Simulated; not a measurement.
## Moving the knobs of a GW run on SnO2 (2H monolayer)

Aim: change settings of a G0W0 run on SnO2 (2H monolayer) and see what moves.

Calculated with an electronic-structure code; G0W0 on PBEsol, plane waves, PAW; PAW set soft_1.

This is a report of a sequence of runs, with most program output left out.

In doubt: GW ran without a cut-off Coulomb interaction for the vacuum (step 4), so the values of those runs are not to be relied on.

### Step 1. The starting structure

The cell holds 3 atoms: 1 Sn and 2 O. Its edges and angles: a = 3.063 Å, b = 3.063 Å, c = 28.100 Å, α = 90.0°, β = 90.0°, γ = 120.0°. Vacuum lies along c.

The structure was relaxed with PBEsol. The runs that relaxed it are not among those shown. The Coulomb interaction is cut off across the vacuum.

### Step 2. The base run: 3×3×1 mesh, 205 empty bands, screening to 54 eV, PAW set soft_1 files

G0W0 replaces the xc potential by the self-energy, built once from these orbitals. Only a window of levels is corrected, while the sums run over the empty bands that the input names. This step takes PAW set soft_1 files.

The input, input.yaml:

```yaml
crystal:
  lattice:
    - [3.0633657874, 0.0, 0.0]
    - [-1.5316828937, 2.652952593, 0.0]
    - [0.0, 0.0, 28.1]
  atoms:
    - { symbol: Sn, position: [0.3333333333, 0.6666666667, 0.5] }
    - { symbol: O, position: [0.6666666667, 0.3333333333, 0.5434533073] }
    - { symbol: O, position: [0.6666666667, 0.3333333333, 0.4565466927] }
  periodic: [true, true, false]
kpoints:
  mp_grid: { grid: [3, 3, 1] }
hamiltonian:
  xc: pbesol
  pseudopotentials: { kind: paw, paw: { folder: soft_1 }, xc_functional: pbe }
scf:
  occupations: { method: fixed }
gw:
  n_empty_bands: 205
  ecut_chi: 54.0
  qp_bands: [v2, c2]
  qp_kpoints: band_edges
  screening: { model: contour_deformation }
```

Started as:

```bash
$ dft run input.yaml --threads 8 --pin off --max-ram 17510MiB --backend cpu --events-out ev --progress --plain --runs-dir out
```

Wall time 6.3 s (8 threads of Arm Neoverse V2, shared host); peak memory 1.1 GiB.

This step gave:

```yaml
bands_summed: 218
plane_waves_in_the_screening_matrix: 195
q_points_in_the_mesh: 9
g0w0_gap_on_the_mesh: 1.825 eV
k_of_the_valence_top: 0.3333, 0.3333, 0
k_of_the_conduction_bottom: 0, 0, 0
starting_gap_on_the_mesh: 0.6591 eV
z_at_the_valence_top: 0.6536
z_at_the_conduction_bottom: 0.6860
least_direct_g0w0_gap_on_the_computed_points: 2.530 eV
```

The gap on the mesh goes from 0.66 eV to 1.83 eV, a correction of +1.17 eV. Between the two edge states, bare exchange in place of the xc potential would open the gap by 8.76 eV, and correlation takes back 7.59 eV.

### Step 3. Variant: taller cell

The cell differs from the one that the last finished run ended in (c 28.100 → 40.100 Å).

input.yaml, the sections that differ from step 2:

```yaml
crystal:
  lattice:
    - [3.0633657874, 0.0, 0.0]
    - [-1.5316828937, 2.652952593, 0.0]
    - [0.0, 0.0, 40.1]
  atoms:
    - { symbol: Sn, position: [0.3333333333, 0.6666666667, 0.5] }
    - { symbol: O, position: [0.6666666667, 0.3333333333, 0.5304498238] }
    - { symbol: O, position: [0.6666666667, 0.3333333333, 0.4695501762] }
  periodic: [true, true, false]
gw:
  n_empty_bands: 293
  ecut_chi: 54.0
  qp_bands: [v2, c2]
  qp_kpoints: band_edges
  screening: { model: contour_deformation }
# kpoints, hamiltonian, scf: as in step 2
```

Run time: 15 s. Hardware: 8 threads; peak memory 1.9 GiB.

The G0W0 gap on the mesh is 1.833 eV.

Against the base:

```tsv
setting	base	variant
empty bands	205	293
cell height (Å)	28.1	40.1
```

```tsv
quantity	variant	base
starting gap on the mesh	0.659	0.659
G0W0 gap on the mesh	1.833	1.825
least direct G0W0 gap on the computed points	2.540	2.530
Z at the valence top	0.654	0.654
Z at the conduction bottom	0.686	0.686
```

### Step 4. Variant: repeated sheets, Coulomb interaction not cut

The cell differs from the one that the last finished run ended in (c 40.100 → 14.400 Å).

input.yaml, the sections that differ from step 3:

```yaml
crystal:
  lattice:
    - [3.0633657874, 0.0, 0.0]
    - [-1.5316828937, 2.652952593, 0.0]
    - [0.0, 0.0, 14.4]
  atoms:
    - { symbol: Sn, position: [0.3333333333, 0.6666666667, 0.5] }
    - { symbol: O, position: [0.6666666667, 0.3333333333, 0.584794301] }
    - { symbol: O, position: [0.6666666667, 0.3333333333, 0.415205699] }
  periodic: [true, true, true]
gw:
  n_empty_bands: 105
  ecut_chi: 54.0
  qp_bands: [v2, c2]
  qp_kpoints: band_edges
  screening: { model: contour_deformation }
# kpoints, hamiltonian, scf: as in step 3
```

Wall time 1.8 s (8 threads); peak memory 0.49 GiB.

Against the base:

```tsv
setting	base	variant
empty bands	205	105
cell height (Å)	28.1	14.4
Coulomb cut-off	across the vacuum	none
```

```tsv
quantity	variant	base
starting gap on the mesh	0.659	0.659
G0W0 gap on the mesh	1.843	1.825
least direct G0W0 gap on the computed points	2.513	2.530
Z at the valence top	0.654	0.654
Z at the conduction bottom	0.686	0.686
```

### Step 5. What came out

| Property | Result |
| --- | --- |
| base | 1.83 eV, 6.3 s |
| taller cell | 1.83 eV, 15 s |
| repeated sheets, Coulomb interaction not cut | 1.84 eV, 1.8 s |

In words: Taller cell: the gap moves by +0.01 eV and the time by a factor of 2.3. The variant differs from the base in empty bands and cell height together, so the change can't be laid to one of them. Repeated sheets, Coulomb interaction not cut: the gap moves by +0.02 eV and the time by a factor of 0.28; such settings are too crude to quote. The variant differs from the base in empty bands, cell height and Coulomb cut-off together, so the change can't be laid to one of them. All runs here use a coarse mesh and modest cutoffs; they test settings and are not final values. Mesh or cutoff lie under what a gap needs, so these runs test behaviour and cost; their gaps are not to be quoted. The mesh in the plane is coarse for a sheet; gap and any exciton binding can still move on denser ones. The many-body steps are scalar-relativistic: spin-orbit coupling is not in them.

[Paths, hosts, dates, memory and timing lines, banners, echoed tables and standing remarks are left out of the program output.]

[Logs are printed without paths, hosts, clocks, repeated set-up lines and the standing remarks that a program may print on its own settings, such as how far it seeks lower states.]

[Runs of the session that timed out or met a known fault of the program may be left out.]

[Cells called generated may have been cut or substituted from an entry of the Crystallography Open Database or the Materials Project.]

[Hosts, paths, dates, database ids (printed as entryN), source tags and the programs' standing remarks are cut or masked in the printed files.]
